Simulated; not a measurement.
**(TiC)1(HfN)2 [001] superlattice, started as rocksalt type: phonon inputs changed**

Aim: a phonon run on (TiC)1(HfN)2 [001] superlattice, started as rocksalt type at the usual settings, then tests of other inputs against it.

Main program and level: unnamed code; DFT PBEsol, scalar-relativistic, plane waves, PAW.

The structure was built from a prototype and need not be the compound's stable phase.

## 1. Starting point

Symmetry: I4/mmm, No. 139, tetragonal system. Conventional cell: a = 3.129 Å, b = 3.129 Å, c = 13.544 Å, α = 90.00°, β = 90.00°, γ = 90.00°. C has 2 Hf at 2.18 Å and 4 Ti at 2.21 Å nearest. Nearest to Hf lie 1 C at 2.18 Å and 5 N at 2.21 to 2.34 Å. N has 5 Hf at 2.21 to 2.34 Å and 1 Ti at 2.26 Å nearest. Ti has 4 C at 2.21 Å and 2 N at 2.26 Å nearest. Farther neighbours and most contacts between anions are not listed.

## 2. Linear response at the zone centre

The cell comes from relaxations at this level that are not shown. The zone centre is the only wavevector solved here; it holds the modes that light can see, as far as symmetry allows. No field response is asked, since the mesh shows no gap.

input.yaml reads:

```yaml
crystal:
  lattice:
    - [2.2123622775, 2.2123622775, 0.0]
    - [-2.2123622775, 2.2123622775, 0.0]
    - [2.2123622775, 0.0, 6.7718568458]
  atoms:
    - { symbol: C, position: [0.5, 0.5, 0.0] }
    - { symbol: Hf, position: [0.339366955, 0.660633045, 0.32126609] }
    - { symbol: Hf, position: [0.660633045, 0.339366955, 0.67873391] }
    - { symbol: "N", position: [0.8333165045, 0.1666834955, 0.333366991] }
    - { symbol: "N", position: [0.1666834955, 0.8333165045, 0.666633009] }
    - { symbol: Ti, position: [0.0, 0.0, 0.0] }
kpoints:
  mp_grid: { grid: [12, 12, 12] }
hamiltonian:
  xc: pbesol
scf:
  occupations: { method: methfessel_paxton, width: 0.2 }
output:
  eigenvalues: true
phonons:
  method: dfpt
```

Command:

```sh
dft run input.yaml --threads 8 --pin off --max-ram 14336MiB --backend cpu --events-out ev --progress --plain --runs-dir out
```

Numbers of over 12 decimals in the logs are rounded to 6 here.

What it wrote:

```text
Warning: crystal.symmetry: narrowed to the stabiliser of the run's FFT grids — unitary ops 16 → 4. A phonons.method: dfpt run fills in the rows of the dynamical matrix that it does not solve by its symmetry operations, which is exact only for operations that map its FFT grids onto themselves: filled in by any other, the frequencies could depend on the order in which like atoms are typed, or, by more than the grids' own error, on where the crystal sits among the grids' points. Excluded: 12 operations. The run can therefore solve more perturbations, solve them on more k-points, or both, and cost more. [rest of the remark cut]
Engine: dft, aarch64-unknown-linux-gnu
Pseudopotentials: kind: paw
Pseudopotential: C, paw, valence charge 4, recommended cutoff 420 eV (normal), C.paw
Pseudopotential: Hf, paw, valence charge 26, recommended cutoff 420 eV (normal), Hf.paw
Pseudopotential: N, paw, valence charge 5, recommended cutoff 420 eV (normal), N.paw
Pseudopotential: Ti, paw, valence charge 12, recommended cutoff 420 eV (normal), Ti.paw
Functional definition: PBEsol
  exchange = pbesol_x
  correlation = pbesol_c
Crystal: 6 atoms, lattice volume = 66.290 Å³
Basis set: ecut = 420 eV, 1291 PW (Γ), exchange–correlation on 48×48×96 points (8 copies of the dense FFT grid, shifted against one another)
Bands: 47, of which v1, the nominal top of the filled ones, is band 39 counted from 1 (38 counted from 0)
Symmetry: 16 space group operations
k-points: 476 of 1728 (irreducible under 2 space group operations, time reversal used)
Non-local potential: C, projectors of the file, l = 0: 2, l = 1: 2, l = 2: 1
Non-local potential: Hf, projectors of the file, l = 0: 3, l = 1: 2, l = 2: 2, l = 3: 3
Non-local potential: N, projectors of the file, l = 0: 2, l = 1: 2, l = 2: 1
Non-local potential: Ti, projectors of the file, l = 0: 3, l = 1: 2, l = 2: 3, l = 3: 1
PAW form: soft (Blöchl's): semilocal exchange-correlation on the pseudo side does not see the compensation charge
PAW frozen core: C, regenerated for the run's functional, and the local potential with it (the file was generated under x = pbe(κ = 0.804, μ = 0.219515), c = pbe(β = 0.066725))
PAW frozen core: Hf, regenerated for the run's functional, and the local potential with it (the file was generated under x = pbe(κ = 0.804, μ = 0.219515), c = pbe(β = 0.066725))
PAW frozen core: N, regenerated for the run's functional, and the local potential with it (the file was generated under x = pbe(κ = 0.804, μ = 0.219515), c = pbe(β = 0.066725))
PAW frozen core: Ti, regenerated for the run's functional, and the local potential with it (the file was generated under x = pbe(κ = 0.804, μ = 0.219515), c = pbe(β = 0.066725))
PAW one-centre angular grid: C, 110 points (default); XC on 64 Gauss nodes
PAW one-centre angular grid: Hf, 590 points (default); XC on 64 Gauss nodes
PAW one-centre angular grid: N, 110 points (default); XC on 64 Gauss nodes
PAW one-centre angular grid: Ti, 590 points (default); XC on 64 Gauss nodes
Initial density: superposition of atomic densities (neutral atoms: chi_scale 0, normalization atom), corrected by the library's trained network
Initial wavefunctions: pseudopotential atomic-orbital guess
Functional: x = pbesol(κ = 0.804, μ = 0.123457), c = pbesol(β = 0.046)
SCF iter   1: F=—  HF=-34683.243130 eV  |F-HF|=—  |Δ(HF+E_count)|=         —  Δρ=1.21e-2  dr2=9.85e-2  ethr=1.77e-3  ⟨swp⟩=4.6  Hψ=66661  notcnv=0
preconditioner: auto → Kerker (q_TF=auto, 2.803 Å⁻¹)  [metal: Δε(μ)=0.026 eV  Ē_g=17.568 eV  σ=0.200 eV  W_gap=0.11  n_scr=22 (ndim 8)  ℏωp=38.7 eV  f_vac=0.000  D(μ)=1.52/eV (n_scr^D=4)]
SCF iter   2: F=—  HF=-34683.221377 eV  |F-HF|=—  |Δ(HF+E_count)|=   2.18e-2  S|Δr|=    0.00e0  Δρ=5.28e-3  dr2=2.06e-2  ethr=1.26e-4  ⟨swp⟩=1.9  Hψ=27344  notcnv=0
SCF iter   3: F=—  HF=-34683.216268 eV  |F-HF|=—  |Δ(HF+E_count)|=   5.11e-3  S|Δr|=    0.00e0  Δρ=9.52e-4  dr2=6.87e-4  ethr=2.65e-5  ⟨swp⟩=2.0  Hψ=34301  notcnv=0
SCF iter   4: F=—  HF=-34683.216248 eV  |F-HF|=—  |Δ(HF+E_count)|=   2.06e-5  S|Δr|=    0.00e0  Δρ=3.81e-4  dr2=1.84e-4  ethr=8.81e-7  ⟨swp⟩=2.1  Hψ=37160  notcnv=0
SCF iter   5: F=—  HF=-34683.216097 eV  |F-HF|=—  |Δ(HF+E_count)|=   1.50e-4  S|Δr|=    0.00e0  Δρ=1.69e-4  dr2=7.22e-5  ethr=2.36e-7  ⟨swp⟩=2.0  Hψ=40010  notcnv=0
SCF iter   6: F=—  HF=-34683.216090 eV  |F-HF|=—  |Δ(HF+E_count)|=   7.64e-6  S|Δr|=    0.00e0  Δρ=5.20e-5  dr2=6.25e-6  ethr=9.25e-8  ⟨swp⟩=2.0  Hψ=25950  notcnv=0
SCF iter   7: F=—  HF=-34683.216089 eV  |F-HF|=—  |Δ(HF+E_count)|=   3.59e-7  S|Δr|=    0.00e0  Δρ=1.75e-5  dr2=7.65e-7  ethr=8.01e-9  ⟨swp⟩=2.0  Hψ=26308  notcnv=0
SCF iter   8: F=—  HF=-34683.216089 eV  |F-HF|=—  |Δ(HF+E_count)|=   1.44e-7  S|Δr|=    0.00e0  Δρ=4.61e-6  dr2=3.16e-8  ethr=9.81e-10  ⟨swp⟩=2.2  Hψ=33690  notcnv=0
SCF iter   9: F=—  HF=-34683.216089 eV  |F-HF|=—  |Δ(HF+E_count)|=   2.76e-9  S|Δr|=    0.00e0  Δρ=1.56e-6  dr2=3.04e-9  ethr=4.06e-11  ⟨swp⟩=2.2  Hψ=35812  notcnv=0
SCF iter  10: F=—  HF=-34683.216089 eV  |F-HF|=—  |Δ(HF+E_count)|=  7.49e-10  S|Δr|=    0.00e0  Δρ=3.62e-7  dr2=1.12e-10  ethr=3.89e-12  ⟨swp⟩=2.0  Hψ=36312  notcnv=0
SCF iter  11: F=—  HF=-34683.216089 eV  |F-HF|=—  |Δ(HF+E_count)|=  7.28e-12  S|Δr|=    0.00e0  Δρ=1.12e-7  dr2=8.07e-12  ethr=1.00e-12  ⟨swp⟩=9.5  Hψ=129622  notcnv=0
SCF iter  12: F=-34683.216089 eV  HF=-34683.216089 eV  |F-HF|=7.28e-12  |Δ(HF+E_count)|=  2.18e-11  S|Δr|=    0.00e0  Δρ=4.41e-8  dr2=1.53e-12  ethr=1.00e-12  ⟨swp⟩=5.9  Hψ=103873  notcnv=0
SCF 1 converged in 12 iterations: F = -34683.216089 eV  dr2 = 1.53e-12
  greatest PAW one-centre occupation: 0.999 electrons in one spin orbital (limit 2), on the Ti atom at site 5 (counted from 0), in its partial waves of l = 0
DFPT response loops at Γ: preconditioner auto → Kerker (q_TF=auto, 2.803 Å⁻¹) (partly filled bands, converged f_vac=0.000); β = 1.00, the filter's whole step (`scf.mixing.beta` (0.50) is not read by the response loops under this deck's `scf.mixing.preconditioner`; to damp them name `kerker` or `kerker_dos`, under which they read `scf.mixing.beta`, and type it under 1.00, their step now; both keys bind the ground state too); Broyden in place of MSR1
SCF converged after 12 iterations
Stability not checked: this state was not tested for a lower state beside it, because cold or Methfessel-Paxton smearing, or corrected tetrahedra, fill the levels in a way that the test cannot read (fill_not_monotonic; see scf.lower_state_search)
Free energy (F): -34683.216089 eV
Harris-Foulkes:  -34683.216089 eV  (|F-HF|=7.28e-12)
Internal energy: -34683.217725 eV  (E = F + TS)
E sigma→0 (E₀):  -34683.216498 eV
Entropy (-TS):   0.001636 eV (0.273 meV/atom)
Fermi energy:    20.951883 eV
--- Per-component energies (eV) ---
  E_band       = 187.892930
  E_kinetic    = 1477.416889
  E_local      = -11249.280189  (includes V_loc(G=0)·N_el)
  E_nonlocal   = -2350.129952
  E_hartree    = 5280.026768
  E_xc         = -864.887077
  E_vxc        = -873.037368  (∫ρ·V_xc dr)
  E_paw        = -14977.418458  (= ΣΔE_a)
  E_vpaw       = 2622.869760  (= ΣTr[D̂ρ^β])
  E_aug_tail   = 0.000314  (compensation charges beyond the density's cutoff)
  E_ewald      = -12001.664885
  E_core_change = 2.718866  (= ΣΔE_core)
  E_smearing   = 0.001636  (= −TS)
  E_closure    = 0.000000  (closes the sum)
  Σ components = -34683.216089   (vs F -34683.216089, Δ=0.00e0)
--- Band table (eV; the first three rows and the last of 476) ---
  k-point 0: bands = [... 35 lower, 18.2680, 18.5019, 19.5245, 20.2540, 20.2540, 20.7430, 20.8862, 20.8862, ... 4 higher]
  k-point 1: bands = [... 35 lower, 18.2603, 18.5897, 19.3257, 20.1896, 20.1896, 20.7128, 20.9813, 20.9813, ... 4 higher]
  k-point 2: bands = [... 35 lower, 18.2373, 18.7687, 18.8593, 20.0663, 20.0663, 20.6254, 21.1901, 21.1901, ... 4 higher]
  k-point 475: bands = [... 35 lower, 16.7607, 17.9297, 18.3132, 18.9945, 20.0964, 21.9555, 23.3715, 23.3906, ... 4 higher]
--- Phonons (Γ-DFPT): 12 representative perturbations + reference, on 476 of 1728 k-points (Σ response iterations 43) ---
  ASR residual: 6.036e-5 → 0.000e0 eV/Å²; symmetrization residual: 4.330e-6 eV/Å²
  The last average, over the group as it would stand without the narrowing to the FFT grids, took up to 9.690e-6 eV/Å² of the zone centre's force constants
  ASR residual per site (eV/Å²): 2.57e-5 1.66e-5 1.66e-5 2.27e-5 2.27e-5 6.04e-5
  Γ frequencies (cm⁻¹): 0.00 0.00 0.00 125.09 125.09 173.57 214.15 214.15 248.02 437.16 456.15 504.46 504.46 525.72 525.72 539.72 539.72 687.84
  non-analytic LO–TO correction: not included (Born effective charges unavailable; polar crystals: no LO–TO splitting at Γ)
```

Elapsed: 5.8 min, on 8 threads of Arm Neoverse V1, shared host; peak memory 5 GiB.

Reading the cycles: dr2 is the Hartree energy of the density residual (eV), the measure of convergence; HF is the Harris–Foulkes estimate of the energy, which meets the free energy F at convergence.

This step gave:

- volume per atom: 11.05 Å³
- gap on the k-mesh: 0 eV
- sum-rule residual before enforcement: 6.04e-5 eV/Å²
- point group: 4/mmm
- highest optical mode at the zone centre (no LO-TO term): 687.8 cm⁻¹
- lowest optical zone-centre mode: 125.1 cm⁻¹

Patterns of degenerate modes are one choice out of their space. Modes at Γ, with each element's share of the kinetic energy:

| mode | frequency (cm⁻¹) | symmetry | C % | Hf % | N % | Ti % |
| --- | --- | --- | --- | --- | --- | --- |
| 1 | 0.0 | acoustic | 3 | 80 | 6 | 11 |
| 2 | 0.0 | acoustic | 3 | 80 | 6 | 11 |
| 3 | 0.0 | acoustic | 3 | 80 | 6 | 11 |
| 4 | 125.1 | Eg | 0 | 96 | 4 | 0 |
| 5 | 125.1 | Eg | 0 | 96 | 4 | 0 |
| 6 | 173.6 | A1g | 0 | 100 | 0 | 0 |
| 7 | 214.2 | Eu | 9 | 14 | 0 | 77 |
| 8 | 214.2 | Eu | 9 | 14 | 0 | 77 |
| 9 | 248.0 | A2u | 0 | 13 | 0 | 87 |
| 10 | 437.2 | A2u | 1 | 6 | 92 | 2 |
| 11 | 456.1 | A1g | 0 | 0 | 100 | 0 |
| 12 | 504.5 | Eu | 78 | 0 | 14 | 8 |
| 13 | 504.5 | Eu | 78 | 0 | 14 | 8 |
| 14 | 525.7 | Eu | 10 | 5 | 80 | 4 |
| 15 | 525.7 | Eu | 10 | 5 | 80 | 4 |
| 16 | 539.7 | Eg | 0 | 4 | 96 | 0 |
| 17 | 539.7 | Eg | 0 | 4 | 96 | 0 |
| 18 | 687.8 | A2u | 97 | 2 | 1 | 0 |

Displacements in mode 5 (125.1 cm⁻¹), the largest set to 1:
```
C1   0.00  0.00  0.00
Hf2 -0.77 -1.00  0.00
Hf3  0.77  1.00  0.00
N4  -0.54 -0.70  0.00
N5   0.54  0.70  0.00
Ti6  0.00  0.00  0.00
```

Displacements in mode 16 (539.7 cm⁻¹), the largest set to 1:
```
C1   0.00  0.00  0.00
Hf2 -0.06  0.00  0.00
Hf3  0.06  0.00  0.00
N4   1.00  0.05  0.00
N5  -1.00 -0.05  0.00
Ti6  0.00  0.00  0.00
```

Before it was imposed, the acoustic sum rule was missed by 6.0e-5 eV/Å². Small misses are needed for a sound result but don't prove that mesh and cutoff are converged. The lowest optical mode is real, 125 cm⁻¹.

## 3. Test: a larger cell

The change under test: a larger cell. A larger cell should soften most modes. Against the base run the input also has a 2×2×2 q mesh and a cap on SCF iterations.

Edit input.yaml of step 2 so:

```diff
@@ -2,5 +2,5 @@
   lattice:
-    - [2.2123622775, 2.2123622775, 0.0]
-    - [-2.2123622775, 2.2123622775, 0.0]
-    - [2.2123622775, 0.0, 6.7718568458]
+    - [2.3451040141, 2.3451040141, 0.0]
+    - [-2.3451040141, 2.3451040141, 0.0]
+    - [2.3451040141, 0.0, 7.1781682566]
   atoms:
@@ -18,2 +18,3 @@
   occupations: { method: methfessel_paxton, width: 0.2 }
+  max_iter: 70
 output:
@@ -22 +23,10 @@
   method: dfpt
+  qmesh: [2, 2, 2]
+  temperatures: { t_max: 1000, t_step: 50 }
+  qpath:
+    path:
+      - [[0.0, 0.0, 0.0], [0.5, 0.5, 0.0], [0.5, 0.5, 0.25], [0.5, 0.0, 0.5], [0.0, 0.0, 0.0], [0.0, 0.0, 0.5], [0.47331686, 0.0, 0.73665843]]
+      - [[0.52668314, 0.0, 0.26334157], [0.0, 0.0, 0.0]]
+      - [[0.5, 0.5, 0.0], [0.52668314, 0.47331686, 0.02668314]]
+      - [[0.47331686, 0.47331686, 0.5], [0.0, 0.0, 0.5]]
+    npoints: 10
```

What it wrote:

```text
Warning: phonons: the dynamical matrix that this run interpolates holds no multipole term above the dipole-dipole one, and a site of this crystal is no centre of inversion, so its interpolated transverse optical and acoustic branches and sound speeds can stay off near Gamma, and the density of states and the thermodynamics with them. What a run solves at a wave vector of phonons.qpoints, Gamma apart, where the deck admits one, is free of this, and under fd what a larger phonons.supercell samples
Warning: crystal.symmetry: narrowed to the stabiliser of the run's FFT grids — unitary ops 16 → 4. A phonons.method: dfpt run fills in the rows of the dynamical matrix that it does not solve by its symmetry operations, which is exact only for operations that map its FFT grids onto themselves: filled in by any other, the frequencies could depend on the order in which like atoms are typed, or, by more than the grids' own error, on where the crystal sits among the grids' points. Excluded: 12 operations. The run can therefore solve more perturbations, solve them on more k-points, or both, and cost more. [rest of the remark cut]
Engine: dft, aarch64-unknown-linux-gnu
Pseudopotentials: kind: paw
Pseudopotential: C, paw, valence charge 4, recommended cutoff 420 eV (normal), C.paw
Pseudopotential: Hf, paw, valence charge 26, recommended cutoff 420 eV (normal), Hf.paw
Pseudopotential: N, paw, valence charge 5, recommended cutoff 420 eV (normal), N.paw
Pseudopotential: Ti, paw, valence charge 12, recommended cutoff 420 eV (normal), Ti.paw
Functional definition: PBEsol
  exchange = pbesol_x
  correlation = pbesol_c
Crystal: 6 atoms, lattice volume = 78.953 Å³
Basis set: ecut = 420 eV, 1555 PW (Γ), exchange–correlation on 48×48×108 points (8 copies of the dense FFT grid, shifted against one another)
Bands: 47, of which v1, the nominal top of the filled ones, is band 39 counted from 1 (38 counted from 0)
Symmetry: 16 space group operations
k-points: 476 of 1728 (irreducible under 4 space group operations)
Non-local potential: C, projectors of the file, l = 0: 2, l = 1: 2, l = 2: 1
Non-local potential: Hf, projectors of the file, l = 0: 3, l = 1: 2, l = 2: 2, l = 3: 3
Non-local potential: N, projectors of the file, l = 0: 2, l = 1: 2, l = 2: 1
Non-local potential: Ti, projectors of the file, l = 0: 3, l = 1: 2, l = 2: 3, l = 3: 1
PAW form: soft (Blöchl's): semilocal exchange-correlation on the pseudo side does not see the compensation charge
PAW frozen core: C, regenerated for the run's functional, and the local potential with it (the file was generated under x = pbe(κ = 0.804, μ = 0.219515), c = pbe(β = 0.066725))
PAW frozen core: Hf, regenerated for the run's functional, and the local potential with it (the file was generated under x = pbe(κ = 0.804, μ = 0.219515), c = pbe(β = 0.066725))
[...]
SCF iter   2: F=—  HF=-34681.692785 eV  |F-HF|=—  |Δ(HF+E_count)|=   2.15e-2  S|Δr|=    0.00e0  Δρ=4.87e-3  dr2=3.07e-2  ethr=1.70e-4  ⟨swp⟩=1.1  Hψ=26293  notcnv=0
SCF iter   3: F=—  HF=-34681.687805 eV  |F-HF|=—  |Δ(HF+E_count)|=   4.98e-3  S|Δr|=    0.00e0  Δρ=9.40e-4  dr2=1.12e-3  ethr=3.93e-5  ⟨swp⟩=2.0  Hψ=32655  notcnv=0
SCF iter   4: F=—  HF=-34681.687810 eV  |F-HF|=—  |Δ(HF+E_count)|=   4.66e-6  S|Δr|=    0.00e0  Δρ=3.51e-4  dr2=1.53e-4  ethr=1.43e-6  ⟨swp⟩=2.0  Hψ=33694  notcnv=0
SCF iter   5: F=—  HF=-34681.687635 eV  |F-HF|=—  |Δ(HF+E_count)|=   1.75e-4  S|Δr|=    0.00e0  Δρ=1.56e-4  dr2=2.01e-5  ethr=1.96e-7  ⟨swp⟩=2.0  Hψ=40163  notcnv=0
SCF iter   6: F=—  HF=-34681.687636 eV  |F-HF|=—  |Δ(HF+E_count)|=   1.59e-6  S|Δr|=    0.00e0  Δρ=6.28e-5  dr2=3.64e-6  ethr=2.57e-8  ⟨swp⟩=2.0  Hψ=34445  notcnv=0
SCF iter   7: F=—  HF=-34681.687634 eV  |F-HF|=—  |Δ(HF+E_count)|=   1.96e-6  S|Δr|=    0.00e0  Δρ=1.16e-5  dr2=1.79e-7  ethr=4.67e-9  ⟨swp⟩=2.0  Hψ=34409  notcnv=0  defer=12
SCF iter   8: F=—  HF=-34681.687634 eV  |F-HF|=—  |Δ(HF+E_count)|=   2.77e-8  S|Δr|=    0.00e0  Δρ=3.30e-6  dr2=1.39e-8  ethr=2.29e-10  ⟨swp⟩=2.0  Hψ=32645  notcnv=0  defer=12
SCF iter   9: F=—  HF=-34681.687634 eV  |F-HF|=—  |Δ(HF+E_count)|=   2.08e-9  S|Δr|=    0.00e0  Δρ=9.05e-7  dr2=2.37e-9  ethr=1.78e-11  ⟨swp⟩=2.1  Hψ=27777  notcnv=0  defer=12
SCF iter  10: F=—  HF=-34681.687634 eV  |F-HF|=—  |Δ(HF+E_count)|=  1.89e-10  S|Δr|=    0.00e0  Δρ=2.86e-7  dr2=3.68e-10  ethr=3.04e-12  ⟨swp⟩=2.4  Hψ=31974  notcnv=0  defer=12
SCF iter  11: F=—  HF=-34681.687634 eV  |F-HF|=—  |Δ(HF+E_count)|=  5.82e-11  S|Δr|=    0.00e0  Δρ=1.17e-7  dr2=4.42e-11  ethr=1.00e-12  ⟨swp⟩=1.1  Hψ=21597  notcnv=0  defer=12
SCF iter  12: F=-34681.687634 eV  HF=-34681.687634 eV  |F-HF|=0.00e0  |Δ(HF+E_count)|=  1.46e-11  S|Δr|=    0.00e0  Δρ=4.21e-8  dr2=1.99e-12  ethr=1.00e-12  ⟨swp⟩=9.2  Hψ=107240  notcnv=0
the search or the solves at the SCF's close seem to have found levels that the self-consistency loop had missed (the run counts 2). By its estimate they hold under 1e-12 electrons; where the run keeps them, the occupations were computed again with them
SCF 1 converged in 12 iterations: F = -34681.687634 eV  dr2 = 1.99e-12
[...]
Symmetry: 4 space group operations
k-points: 476 of 1728
[...]
eigensolver tolerance schedule: the retry pair's looser diagonalisation over-reported the residual by 237806.01 of it (diagonalisation noise at an unbounded share of the residual, at the tolerance the schedule requests for it); recorded, not acted on — ethr = c·dr2/N_el stays at c = 1.0e-1
[...]
SCF 2 converged in 4 iterations: F = -34681.687634 eV  dr2 = 3.35e-12
phonons: the bands overlap, so this run is a metal and interpolates without the dipole-dipole term. If the crystal is really an insulator or semiconductor, its LO-TO splitting is missing
NSCF: frozen V_eff on 163 k-points
NSCF: frozen V_eff on 476 k-points
DFPT response loops at q = (0, 0, 0) (fractional): preconditioner auto → Kerker (q_TF=auto, 2.723 Å⁻¹) (partly filled bands, converged f_vac=0.000); β = 1.00, the filter's whole step (`scf.mixing.beta` (0.50) is not read by the response loops under this deck's `scf.mixing.preconditioner`; to damp them name `kerker` or `kerker_dos`, under which they read `scf.mixing.beta`, and type it under 1.00, their step now; both keys bind the ground state too); Broyden in place of MSR1
NSCF: frozen V_eff on 952 k-points
DFPT response loops at q = (0, 0, -0.5) (fractional): mixed as the last ones told, above
```

The job ended after 7.3 min (8 threads; peak memory 4.5 GiB).

The run was cut off at the time limit after its SCF cycle had converged; no result of it is taken.

The program's message: “Warning: render”

The fault put into the input: a cell 6 % too long on each side.

(Part 1 of 2 ends here.)

[Logs are printed without paths, hosts, clocks, repeated set-up lines and the standing remarks that a program may print on its own settings, such as how far it seeks lower states.]

[Hosts, paths, dates, database ids (printed as entryN), source tags and the programs' standing remarks are cut or masked in the printed files.]
